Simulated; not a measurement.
**Structural relaxation of random alloy of the diamond Si-Ge line, x = 0.625 (64 atoms)**

How does random alloy of the diamond Si-Ge line, x = 0.625 (64 atoms) relax, and what do bonds, charges and levels look like afterwards?

Calculated with an electronic-structure code; Kohn-Sham DFT, PBE, PAW (set soft_2), plane waves.

This is a report of a sequence of runs, with most program output left out.

### 1. Starting point

The cell holds 64 atoms: 40 Ge and 24 Si. Its edges and angles: a = 11.302 Å, b = 11.302 Å, c = 11.302 Å, α = 90.0°, β = 90.0°, γ = 90.0°. It derives from Si (diamond Si-Ge) and Ge, repeated 2×2×2. Diamond Si-Ge: 64 atoms, 40 of 64 Si sites given to Ge at random, cell and internal coordinates interpolated linearly between the end members (Vegard's rule); not relaxed, displaced by a Gaussian of 0.02 Å. Lattice constants are starting values near those of PBE.

What the set-up can't give: The host structure and its lattice constant were typed by rule, without a check against the phase diagram. Only the Γ point is sampled in the main run, in a cell whose shortest periodic width is 11 Å.

### 2. Single point at the start

The forces at the start show how far the geometry lies from a minimum of this functional.

File input.yaml:

```yaml
crystal:
  lattice:
    - [11.30175, 0.0, 0.0]
    - [0.0, 11.30175, 0.0]
    - [0.0, 0.0, 11.30175]
  atoms:
    - { symbol: Ge, position: [0.99926, 0.9999, 0.99622] }
    - { symbol: Ge, position: [0.1279, 0.12183, 0.12351] }
    - { symbol: Ge, position: [0.00089, 0.2478, 0.24813] }
    - { symbol: Si, position: [0.12339, 0.37598, 0.37906] }
    - { symbol: Ge, position: [0.25007, 0.99802, 0.25095] }
    - { symbol: Ge, position: [0.37395, 0.12497, 0.37708] }
    - { symbol: Si, position: [0.24868, 0.25002, 0.99845] }
    - { symbol: Ge, position: [0.37472, 0.37545, 0.12325] }
[... 52 atom lines left out ...]
    - { symbol: Si, position: [0.75236, 0.50054, 0.7492] }
    - { symbol: Ge, position: [0.87591, 0.62647, 0.87612] }
    - { symbol: Ge, position: [0.74743, 0.7494, 0.50064] }
    - { symbol: Ge, position: [0.8761, 0.8767, 0.62634] }
kpoints:
  mp_grid: { grid: [1, 1, 1] }
hamiltonian:
  xc: pbe
scf:
  occupations: { method: fermi_dirac, width: 0.025 }
output:
  forces: true
```

Launch:

```console
$ dft run input.yaml --threads 4 --pin off --max-ram 8192MiB --backend cpu --events-out ev --progress --plain --runs-dir out
```

Elapsed: 14 s, on 4 threads of Arm Neoverse V1, shared host; peak memory 1.8 GiB; 51 s of CPU time.

The run gave:

| Property | Result |
| --- | --- |
| free energy | -187048.7067 eV |
| free energy per atom | -2922.6360 eV/atom |
| SCF cycles | 9 |
| r.m.s. force component | 0.3728 eV/Å |
| longest force | 1.135 eV/Å |
| Fermi energy | 7.563 eV |

The r.m.s. force component of 0.37 eV/Å sets the starting point.

Length of the force by element:

```
element  coordination  atoms  mean length of the force (eV/Å)  spread   least  most
     Ge           all     40                            0.563   0.273  0.0667  1.13
     Si           all     24                            0.640   0.223   0.201  1.05
```

### 3. Cell and atoms relaxed

The cell is relaxed with the atoms, since the starting lattice needn't suit this functional.

Edit input.yaml of step 2 so:

```diff
@@ -15 +15,5 @@
   forces: true
+relax:
+  f_tol: 0.04
+  max_steps: 150
+  cell: {}
```

The job ended after 63 s (4 threads; peak memory 1.8 GiB; 4 min of CPU time).

Step by step:

```
step  energy less that of the first step (eV)  largest force component (eV/Å)  pressure (GPa)  volume (Å³)
   1                                   0.0000                          0.9729           -0.11      1443.57
   2                                  -1.0219                          0.2228            0.04      1437.82
   3                                  -1.0715                          0.0194            0.02      1438.23
   4                                  -1.0728                          0.0024           -0.01      1438.76
  5*                                  -1.0717                          0.0024           -0.01      1438.76
```

Relaxation steps marked * repeat the geometry before them on a plane-wave basis chosen anew for their cell, so energy and pressure can jump there.

```
     cell as run  before   after  change
           a (Å)  11.302  11.290  -0.1 %
           b (Å)  11.302  11.290  -0.1 %
           c (Å)  11.302  11.288  -0.1 %
volume (Å³/atom)   22.56   22.48  -0.3 %
```

The atoms that moved most (Å, as changes of fractional coordinates times the final cell):

```
atom      dx      dy      dz  length
Si39  -0.009   0.091   0.026   0.095
Si49  -0.049  -0.028  -0.075   0.094
Si61  -0.087  -0.014   0.017   0.090
Ge46  -0.052   0.071   0.012   0.088
Si57  -0.076  -0.038   0.010   0.086
Ge50   0.041  -0.057  -0.047   0.084
Ge62  -0.076  -0.032  -0.016   0.084
Ge63   0.035  -0.072  -0.009   0.081
```

The relaxation changed the energy by -16.7 meV/atom, and atoms moved by 0.06 Å r.m.s., 0.095 Å at most.

### 4. Structure statistics after relaxation

Bonds before and after, by the cutoffs listed below:

```
 pair  bonds before  bonds after  mean before (Å)  mean after (Å)  spread before (Å)  spread after (Å)
Ge-Ge            51           51            2.448           2.479              0.025             0.008
Ge-Si            58           58            2.447           2.432              0.030             0.011
Si-Si            19           19            2.448           2.391              0.033             0.008
```

Density 4.13 g/cm³, 22.48 Å³ an atom.

Pair distribution functions g(r), in bins of 0.1 Å:

```
r (Å)  total  Ge-Ge  Ge-Si  Si-Si
 2.25   0.00   0.00   0.00   0.00
 2.35   1.59   0.00   0.00  11.30
 2.45  10.40  11.90  11.70   2.03
 2.55   0.00   0.00   0.00   0.00
 2.65   0.00   0.00   0.00   0.00
 2.75   0.00   0.00   0.00   0.00
 2.85   0.00   0.00   0.00   0.00
 2.95   0.00   0.00   0.00   0.00
 3.05   0.00   0.00   0.00   0.00
 3.15   0.00   0.00   0.00   0.00
 3.25   0.00   0.00   0.00   0.00
 3.35   0.00   0.00   0.00   0.00
 3.45   0.00   0.00   0.00   0.00
 3.55   0.00   0.00   0.00   0.00
 3.65   0.00   0.00   0.00   0.00
 3.75   0.00   0.00   0.00   0.00
 3.85   0.07   0.00   0.16   0.00
 3.95   7.25   6.21   7.48   9.39
 4.05   6.15   7.03   6.16   3.67
 4.15   0.00   0.00   0.00   0.00
 4.25   0.00   0.00   0.00   0.00
 4.35   0.00   0.00   0.00   0.00
 4.45   0.00   0.00   0.00   0.00
 4.55   0.38   0.27   0.57   0.00
 4.65   6.11   6.14   6.00   6.42
 4.75   3.29   3.13   3.62   2.67
 4.85   0.02   0.00   0.05   0.00
 4.95   0.00   0.00   0.00   0.00
 5.05   0.00   0.00   0.00   0.00
 5.15   0.00   0.00   0.00   0.00
 5.25   0.00   0.00   0.00   0.00
 5.35   0.00   0.00   0.00   0.00
 5.45   0.00   0.00   0.00   0.00
 5.55   0.52   0.51   0.54   0.51
 5.65   2.51   2.33   2.77   2.12
 5.75   0.34   0.39   0.29   0.36
 5.85   0.00   0.00   0.00   0.00
 5.95   0.00   0.00   0.00   0.00
 6.05   0.73   0.66   0.74   0.86
 6.15   4.09   4.01   4.10   4.32
 6.25   0.85   1.03   0.77   0.61
 6.35   0.00   0.00   0.00   0.00
 6.45   0.00   0.00   0.00   0.00
 6.55   0.00   0.00   0.00   0.00
```

Bonds by pair of elements; cutoffs follow the first minimum of g(r), held within bounds set by covalent radii, and pairs that aren't listed don't count as bonded:

```
pair A-B  cutoff (Å)  bonds  mean length (Å)  spread (Å)  shortest (Å)  B about A  A about B
   Ge-Ge        2.88     51             2.48       0.008          2.46       2.55       2.55
   Ge-Si        2.83     58             2.43       0.011          2.41       1.45       2.42
   Si-Si        2.83     19             2.39       0.008          2.38       1.58       1.58
```

How many atoms have how many bonded neighbours:

```
element  mean   4
     Ge     4  40
     Si     4  24
```

Bond angles, per cent of each kind in bins of 5°:

```
angle (°)  Ge-Ge-Si  Ge-Ge-Ge  Ge-Si-Si  Ge-Si-Ge  Si-Ge-Si
  105–110      60.5      87.5      74.3      82.7      26.7
  110–115      39.5      12.5      25.7      17.3      73.3
```

Bond angles (no mean is given where the spread exceeds 20°):

```
   angle  count  mean (°)  spread (°)
Ge-Ge-Si    114       110           1
Ge-Ge-Ge     96       109           1
Ge-Si-Si     70       109         0.9
Ge-Si-Ge     52       109           1
Si-Ge-Si     30       111         0.8
```

Rings of the network by King's shortest-path rule, up to 12 atoms, one path for each pair of neighbours; H, halogens, alkali and alkaline-earth atoms are left out, and the last column divides by all other atoms, bonded or not:

```
ring size (atoms)  rings  per network atom
                6    128                 2
```

First main peaks of g(r), for some of the pairs, lie near 2.48 Å (Ge-Ge), 2.43 Å (Ge-Si) and 2.38 Å (Si-Si). With the cutoffs above, all Ge atoms have 4 and all Si atoms have 4 bonded neighbours. The Ge-Ge-Si angle averages 110° with a spread of 1.0°. All rings counted have 6 atoms.

### 5. Single point at the relaxed geometry

The electronic structure is read at the final geometry, in a run of its own.

File input.yaml:

```yaml
crystal:
  lattice:
    - [11.29005, -0.00064, -0.0007]
    - [-0.00064, 11.28959, 0.0004]
    - [-0.0007, 0.0004, 11.28793]
  atoms:
    - { symbol: Ge, position: [0.00016, 0.99915, 0.0007] }
    - { symbol: Ge, position: [0.12592, 0.12789, 0.12458] }
    - { symbol: Ge, position: [0.9977, 0.25204, 0.25278] }
    - { symbol: Si, position: [0.12558, 0.37248, 0.37751] }
    [... 54 atom lines left out ...]
    - { symbol: Ge, position: [0.49788, 0.74608, 0.74888] }
    - { symbol: Ge, position: [0.62616, 0.87227, 0.87605] }
    - { symbol: Si, position: [0.74467, 0.49927, 0.75071] }
    - { symbol: Ge, position: [0.86921, 0.62362, 0.87466] }
    - { symbol: Ge, position: [0.75051, 0.74298, 0.49984] }
    - { symbol: Ge, position: [0.87737, 0.87743, 0.62137] }
kpoints:
  mp_grid: { grid: [1, 1, 1] }
hamiltonian:
  xc: pbe
scf:
  occupations: { method: fermi_dirac, width: 0.025 }
output:
  forces: true
  stress: true
  populations: true
  dos:
    method: { smearing: { sigma: 0.08 } }
    de: 0.05
    projected: { site_lists: { Ge: [Ge], Si: [Si] } }
  eigenvalues: true
  write_density: true
  write_potential: true
  volumetric_format: npy
```

It took 25 s on 4 threads; peak memory 1.8 GiB; 96 s of CPU time.

Numbers from this run:

* free energy: -187049.7784 eV
* free energy per atom: -2922.6528 eV/atom
* SCF cycles: 9
* pressure: -0.008064 GPa
* r.m.s. force component: 0.00087 eV/Å
* longest force: 0.00306 eV/Å
* Fermi energy: 7.574 eV
* gap (highest filled to lowest empty level): 0.4085 eV
* spilling of the projection: 0.002491

Löwdin charges by element (they lack the spilled electrons, 0.026 e an atom on average):

```
element  coordination  atoms  mean charge (e)  spread    least   most
     Ge           all     40          -0.0047  0.0182  -0.0376  0.028
     Si           all     24           0.0759  0.0188   0.0475  0.112
```

Charge against the make-up of the first shell:

```
Ge neighbours of Si  atoms  mean charge (e)
                  1      3             0.05
                  2     13            0.067
                  3      3            0.086
                  4      5            0.108
```

States in the cell by windows of 1 eV, zero at the Fermi level; the larger projections on atomic orbitals stand beside the total:

```
from (eV)  to (eV)  total  Ge p  Si p  Ge s  Si s
      -18      -13    0.0   0.0   0.0   0.0   0.0
      -13      -12    2.0   0.0   0.0   1.4   0.6
      -12      -11   12.0   1.9   1.1   6.5   2.5
      -11      -10   32.0   5.1   3.1  15.7   7.9
      -10       -9    0.0   0.0   0.0   0.0   0.0
       -9       -8   36.0   7.6   5.0  15.0   8.3
       -8       -7    8.0   3.1   2.1   1.7   1.1
       -7       -6   22.1   6.4   4.3   6.9   4.4
       -6       -5    1.9   0.6   0.3   0.3   0.6
       -5       -4   20.9   6.9   7.3   3.8   2.7
       -4       -3   50.4  31.3  17.4   0.8   0.6
       -3       -2   23.0  13.4   9.5   0.0   0.0
       -2       -1   41.7  27.9  13.5   0.0   0.0
       -1        0    6.0   4.1   1.8   0.0   0.0
        0        1   32.7  10.2   7.2   8.5   4.4
        1        2   19.8   7.7   5.3   3.4   1.7
        2        3   23.4   9.0   5.6   2.5   2.5
        3        4   21.5   9.2   6.7   1.0   0.3
```

Between -25 and -18 eV lie 400 more states.

The levels nearest the highest filled one (over half full), pooled over k-points and spins:

```
level less the highest filled one (eV)  occupation
                                 -1.21           2
                                 -1.19           2
                                 -1.17           2
                               -0.0117           2
                               -0.0087           2
                                     0           2
                                 0.408       0.001
                                 0.457           0
                                 0.501           0
                                 0.567           0
                                 0.660           0
                                 0.713           0
```

Valence density in the ac plane at fractional y = 0.001, with atoms of Ge and Si within 0.2 Å of it. It is the smooth field of the valence electrons, not physical close to the nuclei.

Values in e/Å³, 13 rows by 16 columns, each cell a mean:
```
 6  0  0  0  0  0  0  3  6  0  0  0  0  0  0  3
 0  0  0  0  0  0  0  0  0  0  0  0  0  0  0  0
 0  0  0  2  4  0  0  0  0  0  0  3  5  0  0  0
 0  0  0  7 14  0  0  0  0  0  0  7 12  0  0  0
 0  0  0  0  0  0  0  0  0  0  0  0  0  0  0  0
 0  0  0  0  0  0  0  2  2  0  0  0  0  0  0  0
 0  0  0  0  0  0  0  8 15  0  0  0  0  0  0  0
 0  0  0  0  0  0  0  0  0  0  0  0  0  0  0  0
 0  0  0  1  1  0  0  0  0  0  0  0  1  0  0  0
 0  0  0  9 15  0  0  0  0  0  0  7 17  1  0  0
 0  0  0  1  2  0  0  0  0  0  0  1  2  0  0  0
 0  0  0  0  0  0  0  0  0  0  0  0  0  0  0  0
13  0  0  0  0  0  0  7 12  0  0  0  0  0  0  6
```
Columns run along a (11.3 Å), rows up along c (11.3 Å). Atoms in or near the plane, at fractional coordinates: Ge at (0.00, 0.00), Ge at (0.25, 0.25), Si at (0.00, 0.50), Ge at (0.25, 0.75), Ge at (0.50, 0.00), Ge at (0.75, 0.25), Ge at (0.50, 0.50), Ge at (0.75, 0.75).

Electrostatic potential energy in the ac plane at fractional y = 0.001, with atoms of Ge and Si within 0.2 Å of it. With pseudopotentials it is smooth inside the atoms' cores, unlike the true potential.

Values in eV, 13 rows by 16 columns, each cell a mean:
```
-20   1   9  10  10  10   5 -16 -20   1   9  10  10  10   5 -15
  7   9   9   8   8   9   9   8   7   9   9   8   8   9   9   8
 10  10   6 -14 -18   2   9  10  10  10   5 -15 -19   2   9  10
 11  10   3 -23 -28  -3   9  10  10  10   3 -23 -26  -2   9  10
  9   9   8   3   2   7   9   9   9   9   8   4   3   7   9   9
-11   4   9  10  10   9   6 -10 -13   3   9  10  10   9   7  -6
-33  -5   9  10  11  10   3 -25 -29  -3   9  10  11  10   4 -27
 -5   5   9  10  10   9   8   0  -2   7   9  10  10   9   7  -1
 10   9   7  -2  -4   6   9  10  10   9   8  -1  -5   5   9  10
 11  10   2 -26 -29  -3  10  11  11  10   4 -24 -30  -6   9  10
 10  10   6  -8 -11   5   9  10  10  10   7  -7 -11   3   9  10
  3   8   9   9   9   9   8   5   3   8   9   9   9   9   8   5
-26  -2   9  10  11  10   4 -22 -26  -2   9  10  11  10   4 -22
```
Columns run along a (11.3 Å; values clipped at the 3rd and 97th percentile), rows up along c (11.3 Å). Atoms in or near the plane, at fractional coordinates: Ge at (0.00, 0.00), Ge at (0.25, 0.25), Si at (0.00, 0.50), Ge at (0.25, 0.75), Ge at (0.50, 0.00), Ge at (0.75, 0.25), Ge at (0.50, 0.50), Ge at (0.75, 0.75).

Mean Löwdin charges: Ge -0.00, Si +0.08 e. Charges this small depend on the projection, at times even in sign. The charge on Si changes by +0.019 e for each Ge neighbour that takes the place of another kind, on average. The largest share in the top eV of filled states is Ge p (69 % of the projected weight), and in the lowest eV of empty states Ge p (34 % of the projected weight).

The surroundings of Si55, whose charge lies farthest from its element's mean, nearest first, numbered as they follow in the input and with coordinates relative to it.

```
atom      x      y      z  distance (Å)  bonds  Löwdin charge (e)
Si55   0.00   0.00   0.00          0.00      4               0.11
Ge62   1.35  -1.41  -1.42          2.41      4              -0.02
Ge50  -1.38  -1.44   1.37          2.42      4              -0.04
Ge60  -1.40   1.40  -1.41          2.42      4               0.00
Ge56   1.41   1.37   1.42          2.43      4              -0.02
Ge17   2.78  -2.83   0.03          3.97      4               0.01
Si53   0.03  -2.81   2.81          3.97      4               0.07
Ge51  -2.81  -0.02   2.81          3.97      4               0.02
Si49  -2.80  -2.81  -0.05          3.97      4               0.07
Si61  -0.06  -2.81  -2.82          3.99      4               0.06
```

The column of bonds counts only the pairs Ge-Ge within 2.88 Å, Ge-Si within 2.83 Å, Si-Si within 2.83 Å; other neighbours, such as metal atoms beside each other in a compound, aren't counted, and periodic images can show an atom twice.

### 6. K-mesh 2×2×2

Large cells are often run on few k-points; this run checks whether the reference had enough.

Edit input.yaml of step 5 so:

```diff
@@ -8,3 +8,3 @@
 kpoints:
-  mp_grid: { grid: [1, 1, 1] }
+  mp_grid: { grid: [2, 2, 2] }
 hamiltonian:
@@ -22,4 +22 @@
   eigenvalues: true
-  write_density: true
-  write_potential: true
-  volumetric_format: npy
```

Wall time 4 min (4 threads); peak memory 6.3 GiB; 16 min of CPU time.

The program notes that it cut back its work space to fit the memory limit.

Geometry and reference: those of the single point at the relaxed geometry.

Forces differ from those of the single point at the relaxed geometry by 14 meV/Å r.m.s.; the energy by -120 meV/atom, the pressure by -0.24 GPa and the gap by +0.0058 eV. It took 4 min and 9 cycles; the reference's time can't be set against it, since the two runs asked for unlike analyses.

(Part 1 of 2 ends here.)

[Logs are printed without paths, hosts, clocks, repeated set-up lines and the standing remarks that a program may print on its own settings, such as how far it seeks lower states.]

[Hosts, paths, dates, database ids (printed as entryN), source tags and the programs' standing remarks are cut or masked in the printed files.]
